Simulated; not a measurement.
## Carriers in SiGe ([001] superlattice of 6 + 6 atomic layers, cell built by hand)

How do electrons and holes move in SiGe ([001] superlattice of 6 + 6 atomic layers, cell built by hand)? Find the band edges, their curvature and the transport coefficients against doping.

Calculated with an electronic-structure code; DFT r2SCAN, scalar-relativistic, plane waves, PAW; PAW set soft_1.

The structure was built from a prototype and need not be the compound's stable phase.

### 1. Set-up

Symmetry: Pmma, No. 51, orthorhombic system. The conventional cell has a = 3.920 Å, b = 3.920 Å, c = 16.620 Å, α = 90.00°, β = 90.00°, γ = 90.00°. Nearest to Si lie 2 Si at 2.40 Å and 2 Ge at 2.40 Å. Nearest to Si lie 4 Si at 2.40 Å. Nearest to Ge lie 2 Ge at 2.40 Å and 2 Si at 2.40 Å. Nearest to Ge lie 4 Ge at 2.40 Å. Nearest to Ge lie 4 Ge at 2.40 Å. Farther neighbours are not listed.

### 2. A first look on a coarse mesh

A coarse mesh with broad smearing shows cheaply whether there is a gap and how far the cell is from rest. The later settings follow from it.

The input, input.yaml:

```yaml
crystal:
  lattice:
    - [3.92, 0.0, 0.0]
    - [0.0, 3.92, 0.0]
    - [0.0, 0.0, 16.62]
  atoms:
    - { symbol: Si, position: [0.25, 0.0, 0.291667] }
    - { symbol: Si, position: [0.75, 0.0, 0.375] }
    - { symbol: Si, position: [0.75, 0.5, 0.458333] }
    - { symbol: Si, position: [0.25, 0.5, 0.541667] }
    - { symbol: Si, position: [0.25, 0.0, 0.625] }
    - { symbol: Si, position: [0.75, 0.0, 0.708333] }
    - { symbol: Ge, position: [0.75, 0.5, 0.791667] }
    - { symbol: Ge, position: [0.25, 0.5, 0.875] }
    - { symbol: Ge, position: [0.25, 0.0, 0.958333] }
    - { symbol: Ge, position: [0.75, 0.0, 0.041667] }
    - { symbol: Ge, position: [0.75, 0.5, 0.125] }
    - { symbol: Ge, position: [0.25, 0.5, 0.208333] }
kpoints:
  mp_grid: { grid: [6, 6, 1] }
hamiltonian:
  xc: r2scan
  pseudopotentials: { kind: paw, paw: { folder: soft_1 } }
scf:
  occupations: { method: gaussian, width: 0.1 }
output:
  forces: true
  stress: true
  eigenvalues: true
```

Launch:

```
$ dft run input.yaml --threads 4 --pin off --max-ram 10240MiB --backend cpu --events-out ev --progress --plain --runs-dir out
```

Numbers of over 12 decimals in the logs are rounded to 6 here.

Output:

```text
Engine: dft, x86_64-unknown-linux-gnu
Pseudopotentials: kind: paw
Pseudopotential: Si, paw, valence charge 4, recommended cutoff 500 eV (meta_gga), soft_1/Si.paw
Pseudopotential: Ge, paw, valence charge 14, recommended cutoff 500 eV (meta_gga), soft_1/Ge.paw
Functional definition: r2SCAN
  parameter k0 = 0.174
  parameter k1 = 0.065
  parameter a1 = 4.9479
  exchange = r2scan_x(k0 = k0, k1 = k1, a1 = a1)
  correlation = r2scan_c
Crystal: 12 atoms, lattice volume = 255.390 Å³
Basis set: ecut = 500 eV, 6461 PW (Γ), exchange–correlation on 120×120×500 points (64 copies of the dense FFT grid, shifted against one another)
Bands: 66, of which v1, the nominal top of the filled ones, is band 54 counted from 1 (53 counted from 0)
Symmetry: 8 space group operations
Space group: Pmma (ITA 51), of the structure as read, at distance tolerance 6.3e-5 Å
k-points: 16 of 36
Non-local potential: Si, projectors of the file, l = 0: 2, l = 1: 2, l = 2: 1
Non-local potential: Ge, projectors of the file, l = 0: 2, l = 1: 2, l = 2: 3, l = 3: 1
PAW form: soft (Blöchl's): semilocal exchange-correlation on the pseudo side does not see the compensation charge
PAW frozen core: Si, regenerated for the run's functional (the file was generated under x = pbe(κ = 0.804, μ = 0.219515), c = pbe(β = 0.066725))
PAW frozen core: Ge, regenerated for the run's functional (the file was generated under x = pbe(κ = 0.804, μ = 0.219515), c = pbe(β = 0.066725))
PAW one-centre angular grid: Si, 302 points (default); XC on 160 Gauss nodes
PAW one-centre angular grid: Ge, 590 points (default); XC on 160 Gauss nodes
Initial density: superposition of atomic densities (chi_scale 0.1, normalization cell, long waves 2 % of neutral atoms (reshape's long-wave potential 1.02 eV rms, cloud 2.31 Å wide))
Initial wavefunctions: pseudopotential atomic-orbital guess
Functional: x = r2scan, c = r2scan; τ floored in thin density (d = 2e-4 eV/Å³)
SCF iter   1: F=—  HF=-29652.364517 eV  |F-HF|=—  |Δ(HF+E_count)|=         —  Δρ=4.21e-2  dr2=1.87e1  dr2_τ=5.56e-2  ethr=3.10e-3  ⟨swp⟩=8.4  Hψ=4603  notcnv=0
preconditioner: auto → Resta (q_TF=auto, 2.364 Å⁻¹)  ε∞=4.6  [insulator: Δε(μ)=0.200 eV  Ē_g=8.475 eV  σ=0.100 eV  W_gap=0.84  n_scr=60 (ndim 8)  ℏωp=16.1 eV  f_vac=0.000  D(μ)=1.07/eV (n_scr^D=4)  ε∞_Penn≈4.6]
SCF iter   2: F=—  HF=-29651.516546 eV  |F-HF|=—  |Δ(HF+E_count)|=   8.48e-1  Δρ=2.71e-2  dr2=2.78e0  dr2_τ=9.64e-3  ethr=3.10e-3  ⟨swp⟩=3.7  Hψ=1532  notcnv=0  defer=90
SCF iter   3: F=—  HF=-29651.532343 eV  |F-HF|=—  |Δ(HF+E_count)|=   1.58e-2  Δρ=1.66e-2  dr2=6.65e-1  dr2_τ=2.65e-3  ethr=2.58e-3  ⟨swp⟩=3.1  Hψ=1384  notcnv=0  defer=93
SCF iter   4: F=—  HF=-29651.592291 eV  |F-HF|=—  |Δ(HF+E_count)|=   5.99e-2  Δρ=3.49e-3  dr2=9.19e-2  dr2_τ=4.11e-4  ethr=6.16e-4  ⟨swp⟩=3.4  Hψ=1973  notcnv=0  defer=61
automatic band count: iteration 4 solves 64 bands in place of 66: the levels show a gap, and the empty bands left out lie too high to hold charge; the band table lists the bands solved (type scf.n_extra_bands for more)
SCF iter   5: F=—  HF=-29651.576535 eV  |F-HF|=—  |Δ(HF+E_count)|=   1.58e-2  Δρ=1.26e-3  dr2=3.36e-2  dr2_τ=3.84e-5  ethr=8.51e-5  ⟨swp⟩=2.0  Hψ=1513  notcnv=0  defer=61
SCF iter   6: F=—  HF=-29651.575352 eV  |F-HF|=—  |Δ(HF+E_count)|=   1.18e-3  Δρ=3.90e-4  dr2=1.58e-3  dr2_τ=4.46e-6  ethr=3.11e-5  ⟨swp⟩=1.9  Hψ=1112  notcnv=0  defer=61
SCF iter   7: F=—  HF=-29651.575399 eV  |F-HF|=—  |Δ(HF+E_count)|=   4.62e-5  Δρ=8.80e-5  dr2=1.54e-4  dr2_τ=3.55e-7  ethr=1.47e-6  ⟨swp⟩=2.0  Hψ=1234  notcnv=0  defer=57
SCF iter   8: F=—  HF=-29651.575386 eV  |F-HF|=—  |Δ(HF+E_count)|=   1.22e-5  Δρ=2.73e-5  dr2=9.23e-6  dr2_τ=2.13e-8  ethr=1.43e-7  ⟨swp⟩=2.1  Hψ=1585  notcnv=0  defer=57
SCF iter   9: F=—  HF=-29651.575329 eV  |F-HF|=—  |Δ(HF+E_count)|=   5.75e-5  Δρ=1.15e-5  dr2=1.46e-6  dr2_τ=4.27e-9  ethr=8.54e-9  ⟨swp⟩=2.0  Hψ=1818  notcnv=0  defer=57
SCF iter  10: F=-29651.575329 eV  HF=-29651.575329 eV  |F-HF|=1.05e-8  |Δ(HF+E_count)|=   1.19e-7  Δρ=3.49e-6  dr2=3.77e-8  dr2_τ=2.99e-10  ethr=9.26e-11  ⟨swp⟩=12.8  Hψ=5679  notcnv=0
SCF 1 converged in 10 iterations: F = -29651.575329 eV  dr2 = 3.77e-8
  greatest PAW one-centre occupation: 0.998 electrons in one spin orbital (limit 2), on the Ge atom at site 10 (counted from 0), in its partial waves of l = 2
SCF converged after 10 iterations
Free energy (F): -29651.575329 eV
Harris-Foulkes:  -29651.575329 eV  (|F-HF|=1.05e-8)
Internal energy: -29651.575329 eV  (E = F + TS)
E sigma→0 (E₀):  -29651.575329 eV
Fermi energy:    7.748923 eV
--- Per-component energies (eV) ---
  E_band       = -979.437783
  E_kinetic    = 799.686229
  E_local      = -28519.552627  (includes V_loc(G=0)·N_el)
  E_nonlocal   = 1443.649598
  E_hartree    = 13904.551030
  E_xc         = -711.599998
  E_vxc        = -714.917187  (∫ρ·V_xc dr)
  E_paw        = -15269.790758  (= ΣΔE_a)
  E_vpaw       = -1830.592411  (= ΣTr[D̂ρ^β])
  E_aug_tail   = 0.000059  (compensation charges beyond the density's cutoff)
  E_vtau       = 33.206474  (kinetic-family band-sum trace: ∫τ·v_τ [+ j·A + Jᵃ·Aᵃ] dr)
  E_ewald      = -1291.545699
  E_core_change = -6.973162  (= ΣΔE_core)
  E_smearing   = -0.000000  (= −TS)
  E_closure    = 0.000000  (closes the sum)
  Σ components = -29651.575329   (vs F -29651.575329, Δ=0.00e0)
--- Forces (eV/Å), atoms counted from 1 ---
  atom   1  Si     0.00000000     0.00000000     0.45916526
  atom   2  Si     0.00000000     0.00000000    -0.00103469
  atom   3  Si     0.00000000     0.00000000     0.00236846
  atom   4  Si     0.00000000     0.00000000    -0.00236846
  atom   5  Si     0.00000000     0.00000000     0.00103469
  atom   6  Si     0.00000000     0.00000000    -0.45916526
  atom   7  Ge     0.00000000     0.00000000    -0.52924761
  atom   8  Ge     0.00000000     0.00000000    -0.00588421
  atom   9  Ge     0.00000000     0.00000000    -0.00246417
  atom  10  Ge     0.00000000     0.00000000     0.00246417
  atom  11  Ge     0.00000000     0.00000000     0.00588421
  atom  12  Ge     0.00000000     0.00000000     0.52924761
  max |Σ_I F_I| component: 0.00e0 eV/Å
--- Stress (GPa, compression-positive) ---
        0.652037       0.000000       0.000000
        0.000000       0.555846       0.000000
        0.000000       0.000000       0.370001
  P = ⅓ Tr σ = 0.5260 GPa (5.260 kbar)
--- Band table (eV; the first three rows and the last of 16) ---
  k-point 0: bands = [... 50 lower, 6.0335, 7.3603, 7.3662, 7.3718, 8.1169, 8.1734, 8.3425, 8.4144, ... 6 higher]
  k-point 1: bands = [... 50 lower, 6.2123, 6.2919, 6.4526, 7.2138, 8.4541, 8.9368, 9.0513, 9.5918, ... 6 higher]
  k-point 2: bands = [... 50 lower, 6.1922, 6.1939, 6.1961, 6.6961, 8.7241, 8.7293, 9.0615, 9.4742, ... 6 higher]
  k-point 15: bands = [... 50 lower, 4.2014, 4.2014, 4.2118, 4.2118, 8.2384, 8.2384, 8.3564, 8.3564, ... 6 higher]
```

The job ended after 20 s (4 threads of Intel Xeon at 2.50GHz (Skylake/Cascade Lake), shared host; peak memory 1.3 GiB).

The column dr2 measures how far the density is from self-consistency, as an energy; F and HF (Harris–Foulkes) agree once it is small.

A gap read on the k-mesh alone can miss the band edges.

Numbers from this step:

```yaml
free_energy: -29651.5753 eV
pressure: 0.5260 GPa
energy_per_atom: -2470.9646 eV
volume_per_atom: 21.28 Å³/atom
vbm_k: 0, 0, 0
cbm_k: 0, 0, 0
gap_on_the_ground_state_mesh: 0.7451 eV
direct_gap_on_the_ground_state_mesh: 0.7451 eV
```

Force by atom:

```tsv
atom	x (eV/Å)	y (eV/Å)	z (eV/Å)	size
Si1	0.000	0.000	0.459	0.459
Si2	0.000	0.000	-0.001	0.001
Si3	0.000	0.000	0.002	0.002
Si4	0.000	0.000	-0.002	0.002
Si5	0.000	0.000	0.001	0.001
Si6	0.000	0.000	-0.459	0.459
Ge7	0.000	0.000	-0.529	0.529
Ge8	0.000	0.000	-0.006	0.006
Ge9	0.000	0.000	-0.002	0.002
Ge10	0.000	0.000	0.002	0.002
Ge11	0.000	0.000	0.006	0.006
Ge12	0.000	0.000	0.529	0.529
```

The cell starts near rest (0.5 GPa), and the mesh shows a gap of 0.75 eV.

### 3. Relaxing the structure, k-mesh 6×6×2

Gaps and masses hang on the geometry, which is therefore relaxed at this level first.

input.yaml: that of step 2 with these lines changed.

```diff
@@ -19,3 +19,3 @@
 kpoints:
-  mp_grid: { grid: [6, 6, 1] }
+  mp_grid: { grid: [6, 6, 2] }
 hamiltonian:
@@ -24,3 +24,3 @@
 scf:
-  occupations: { method: gaussian, width: 0.1 }
+  occupations: { method: gaussian, width: 0.02 }
 output:
@@ -29 +29,6 @@
   eigenvalues: true
+relax:
+  adjacent_minimum: "off"
+  f_tol: 0.005
+  max_steps: 80
+  cell: { stress_tol: 0.05 }
```

Output:

```text
[...]
Crystal: 12 atoms, lattice volume = 255.390 Å³
Basis set: ecut = 500 eV, 6461 PW (Γ), exchange–correlation on 120×120×500 points (64 copies of the dense FFT grid, shifted against one another)
Bands: 66, of which v1, the nominal top of the filled ones, is band 54 counted from 1 (53 counted from 0)
Symmetry: 8 space group operations
[...]
k-points: 32 of 72
[...]
SCF iter   1: F=—  HF=-29652.360490 eV  |F-HF|=—  |Δ(HF+E_count)|=         —  Δρ=4.21e-2  dr2=1.90e1  dr2_τ=5.58e-2  ethr=3.10e-3  ⟨swp⟩=7.8  Hψ=8914  notcnv=0  defer=7
[...]
SCF iter  10: F=-29651.588973 eV  HF=-29651.588973 eV  |F-HF|=1.14e-8  |Δ(HF+E_count)|=   6.71e-8  Δρ=3.05e-6  dr2=2.69e-8  dr2_τ=3.80e-10  ethr=9.26e-11  ⟨swp⟩=13.2  Hψ=11123  notcnv=0
SCF 1 converged in 10 iterations: F = -29651.588973 eV  dr2 = 2.69e-8
[...]
relax step   1: F+E_penalty+E_count = -29651.58897303 eV  Δ(F+E_penalty+E_count) = +0.000e0 eV  max|allowed force component| = 5.290e-1 eV/Å  Δτ_max = 0.0000 Å  P = +0.522 GPa  Ω = 255.390 Å³  (10 SCF iters, dr2 threshold 1.00e-7 eV, accepted)
Crystal: 12 atoms, lattice volume = 256.776 Å³
Basis set: ecut = 500 eV, 6485 PW (Γ), exchange–correlation on 120×120×500 points (64 copies of the dense FFT grid, shifted against one another)
[...]
iter 1 solved again at ethr=1.68e-4 eV; its pass at ethr=3.10e-3 eV (dr2=1.81e-1 eV) is discarded
[...]
SCF iter   7: F=-29651.702082 eV  HF=-29651.702081 eV  |F-HF|=1.23e-7  |Δ(HF+E_count)|=   1.02e-7  Δρ=1.88e-5  dr2=9.00e-7  dr2_τ=1.37e-8  ethr=1.11e-9  ⟨swp⟩=8.6  Hψ=10272  notcnv=0
SCF 2 converged in 7 iterations: F = -29651.702082 eV  dr2 = 9.00e-7
[...]
relax step   2: F+E_penalty+E_count = -29651.70208158 eV  Δ(F+E_penalty+E_count) = -1.131e-1 eV  max|allowed force component| = 1.287e-1 eV/Å  Δτ_max = 0.1662 Å  P = +0.034 GPa  Ω = 256.776 Å³  energy of the carried Pulay correction = -1.881e-4 eV  (7 SCF iters, dr2 threshold 1.20e-6 eV, accepted)
Crystal: 12 atoms, lattice volume = 256.756 Å³
[...]
SCF iter   6: F=-29651.714573 eV  HF=-29651.714573 eV  |F-HF|=3.96e-7  |Δ(HF+E_count)|=   1.78e-6  Δρ=1.40e-5  dr2=6.28e-7  dr2_τ=4.20e-9  ethr=9.59e-10  ⟨swp⟩=7.8  Hψ=8985  notcnv=0
SCF 3 converged in 6 iterations: F = -29651.714573 eV  dr2 = 6.28e-7
relax step   3: F+E_penalty+E_count = -29651.71457258 eV  Δ(F+E_penalty+E_count) = -1.249e-2 eV  max|allowed force component| = 1.241e-2 eV/Å  Δτ_max = 0.0386 Å  P = +0.007 GPa  Ω = 256.756 Å³  energy of the carried Pulay correction = -1.853e-4 eV  (6 SCF iters, dr2 threshold 1.04e-6 eV, accepted)
[...]
relax step   4: F+E_penalty+E_count = -29651.71459370 eV  Δ(F+E_penalty+E_count) = -2.112e-5 eV  max|allowed force component| = 3.503e-3 eV/Å  Δτ_max = 0.0016 Å  P = +0.002 GPa  Ω = 256.770 Å³  energy of the carried Pulay correction = -1.872e-4 eV  (5 SCF iters, dr2 threshold 9.62e-9 eV, accepted)
[...]
SCF iter   1: F=—  HF=-29651.714834 eV  |F-HF|=—  |Δ(HF+E_count)|=         —  Δρ=4.97e-6  dr2=1.88e-8  dr2_τ=9.43e-9  ethr=1.12e-6  ⟨swp⟩=3.3  Hψ=13971  notcnv=0
eigensolver tolerance schedule: the retry pair's looser diagonalisation over-reported the residual by 64523.44 of it (diagonalisation noise at an unbounded share of the residual, at the tolerance the schedule requests for it); recorded, not acted on — ethr = c·dr2/N_el stays at c = 1.0e-1
SCF iter   2: F=—  HF=-29651.714779 eV  |F-HF|=—  |Δ(HF+E_count)|=   5.41e-5  Δρ=3.26e-6  dr2=1.17e-8  dr2_τ=1.19e-9  ethr=1.74e-11  ⟨swp⟩=4.0  Hψ=5870  notcnv=0
[...]
SCF iter   6: F=-29651.714780 eV  HF=-29651.714780 eV  |F-HF|=7.28e-12  |Δ(HF+E_count)|=  6.55e-11  Δρ=1.22e-7  dr2=3.22e-11  dr2_τ=3.44e-13  ethr=1.00e-12  ⟨swp⟩=4.3  Hψ=6406  notcnv=0
SCF 5 converged in 6 iterations: F = -29651.714780 eV  dr2 = 3.22e-11
relax step   5: F+E_penalty+E_count = -29651.71477954 eV  Δ(F+E_penalty+E_count) = -1.858e-4 eV  max|allowed force component| = 3.501e-3 eV/Å  Δτ_max = 0.0000 Å  P = +0.002 GPa  Ω = 256.770 Å³  stress off target by 1.97e-2 GPa  SCF on the basis re-selected at this cell (its energy is not comparable with the rows above)  (6 SCF iters)
basis re-selected at this cell: Δ(F+E_penalty+E_count) = -1.858e-4 eV, ΔP = +0.000 GPa vs the last step (what re-selecting the basis moved, of the pressure what is left beyond the Pulay correction that the steps carried, after the strain that the cell walked since its last selection, with what the two solves' SCF thresholds leave and, on support functions, any second-order correction that the steps lacked; it is no m [...]
SCF converged after 6 iterations
Free energy (F): -29651.714780 eV
[...]
Internal energy: -29651.714780 eV  (E = F + TS)
E sigma→0 (E₀):  -29651.714780 eV
Fermi energy:    7.565041 eV
[...]
--- Forces (eV/Å), atoms counted from 1 ---
  atom   1  Si     0.00000000     0.00000000    -0.00072244
  atom   2  Si     0.00000000     0.00000000    -0.00057159
  atom   3  Si     0.00000000     0.00000000     0.00049110
  atom   4  Si     0.00000000     0.00000000    -0.00049110
  atom   5  Si     0.00000000     0.00000000     0.00057159
  atom   6  Si     0.00000000     0.00000000     0.00072244
  atom   7  Ge     0.00000000     0.00000000    -0.00316716
  atom   8  Ge     0.00000000     0.00000000     0.00323225
  atom   9  Ge     0.00000000     0.00000000    -0.00350100
  atom  10  Ge     0.00000000     0.00000000     0.00350100
  atom  11  Ge     0.00000000     0.00000000    -0.00323225
  atom  12  Ge     0.00000000     0.00000000     0.00316716
  max |Σ_I F_I| component: 0.00e0 eV/Å
--- Stress (GPa, compression-positive) ---
       -0.019673       0.000000       0.000000
        0.000000       0.013662       0.000000
        0.000000       0.000000       0.011762
  P = ⅓ Tr σ = 0.0019 GPa (0.019 kbar)
--- Band table (eV; the first three rows and the last of 32) ---
  k-point 0: bands = [... 50 lower, 6.0271, 7.2633, 7.3263, 7.3430, 7.8055, 7.8595, 8.3406, 8.4551, ... 8 higher]
  k-point 1: bands = [... 50 lower, 6.6327, 6.6357, 7.0042, 7.0267, 7.7870, 7.8391, 8.4502, 8.6057, ... 8 higher]
  k-point 2: bands = [... 50 lower, 6.1867, 6.2670, 6.3457, 7.2028, 8.1771, 8.7536, 9.1287, 9.4462, ... 8 higher]
  k-point 31: bands = [... 50 lower, 3.9081, 3.9081, 3.9166, 3.9166, 8.6314, 8.6314, 8.8069, 8.8069, ... 8 higher]
--- Relaxed structure (4 steps of the walk, 4 accepted, 1 SCFs on fresh bases) ---
  F+E_penalty+E_count = -29651.71477954 eV   max|allowed force component| = 3.501e-3 eV/Å   (the final SCF, on the basis selected at the relaxed cell)
  cell:  # Å, volume = 256.7697 Å³
    - [3.928894, 0.0, 0.0]
    - [0.0, 3.929466, 0.0]
    - [0.0, 0.0, 16.631828]
  atoms:
    - { symbol: Si, position: [0.25, 0, 0.299061] }
    - { symbol: Si, position: [0.75, 0, 0.379227] }
    - { symbol: Si, position: [0.75, 0.500000, 0.459751] }
    - { symbol: Si, position: [0.25, 0.500000, 0.540249] }
    - { symbol: Si, position: [0.25, 0, 0.620773] }
    - { symbol: Si, position: [0.75, 0, 0.700939] }
    - { symbol: Ge, position: [0.75, 0.500000, 0.784017] }
    - { symbol: Ge, position: [0.25, 0.500000, 0.870601] }
    - { symbol: Ge, position: [0.25, 0, 0.956849] }
    - { symbol: Ge, position: [0.75, 0, 0.043151] }
    - { symbol: Ge, position: [0.75, 0.500000, 0.129399] }
    - { symbol: Ge, position: [0.25, 0.500000, 0.215983] }
```

Wall time 2.4 min (4 threads); peak memory 1.6 GiB; 9 min of CPU time.

Step by step:

```tsv
step	energy less that of the first step (eV)	largest force component (eV/Å)	pressure (GPa)	volume (Å³)
1	0.0000	0.5291	0.52	255.39
2	-0.1131	0.1287	0.03	256.78
3	-0.1256	0.0124	0.01	256.76
4	-0.1256	0.0035	0.00	256.77
5*	-0.1258	0.0035	0.00	256.77
```

Relaxation steps marked * repeat the geometry before them on a plane-wave basis chosen anew for their cell, so energy and pressure can jump there.

Forces are held to the 8 operations that the run works with; a distortion that breaks them can't arise in this run.

```tsv
conventional cell, symmetrised	before	after	change
a (Å)	3.920	3.929	+0.2 %
b (Å)	3.920	3.929	+0.2 %
c (Å)	16.620	16.632	+0.1 %
volume (Å³/atom)	21.28	21.40	+0.5 %
```

The atoms that moved most (Å, as changes of fractional coordinates times the final cell):

```tsv
atom	dx	dy	dz	length
Ge12	0.000	0.000	0.127	0.127
Ge7	0.000	0.000	-0.127	0.127
Si6	0.000	0.000	-0.123	0.123
Si1	0.000	0.000	0.123	0.123
Ge11	0.000	0.000	0.073	0.073
Ge8	0.000	0.000	-0.073	0.073
Si5	0.000	0.000	-0.070	0.070
Si2	0.000	0.000	0.070	0.070
```

The relaxed structure:

```cif
data_structure
_symmetry_space_group_name_H-M 'P 1'
_symmetry_Int_Tables_number 1
_cell_length_a 3.9289
_cell_length_b 3.9295
_cell_length_c 16.6318
_cell_angle_alpha 90.000
_cell_angle_beta 90.000
_cell_angle_gamma 90.000
_cell_volume 256.77
loop_
_atom_site_label
_atom_site_type_symbol
_atom_site_fract_x
_atom_site_fract_y
_atom_site_fract_z
_atom_site_occupancy
Si1 Si 0.25000 0.00000 0.29906 1
Si2 Si 0.75000 0.00000 0.37923 1
Si3 Si 0.75000 0.50000 0.45975 1
Si4 Si 0.25000 0.50000 0.54025 1
Si5 Si 0.25000 0.00000 0.62077 1
Si6 Si 0.75000 0.00000 0.70094 1
Ge7 Ge 0.75000 0.50000 0.78402 1
Ge8 Ge 0.25000 0.50000 0.87060 1
Ge9 Ge 0.25000 0.00000 0.95685 1
Ge10 Ge 0.75000 0.00000 0.04315 1
Ge11 Ge 0.75000 0.50000 0.12940 1
Ge12 Ge 0.25000 0.50000 0.21598 1
```

This step gave:

```yaml
free_energy: -29651.7148 eV
pressure: 0.001917 GPa
energy_per_atom: -2470.9762 eV
volume_per_atom: 21.40 Å³/atom
cbm_k: 0, 0, -0.5
gap_on_the_ground_state_mesh: 0.4440 eV
direct_gap_on_the_ground_state_mesh: 0.4624 eV
```

The relaxation ends with a largest force component of 0.0035 eV/Å and a pressure of 0.00 GPa.

[end of part 1 of 3]

[Launcher and loader lines and one remark on files are left out of these logs.]

[Logs are printed without paths, hosts, clocks, repeated set-up lines and the standing remarks that a program may print on its own settings, such as how far it seeks lower states.]

[Hosts, paths, dates, database ids (printed as entryN), source tags and the programs' standing remarks are cut or masked in the printed files.]
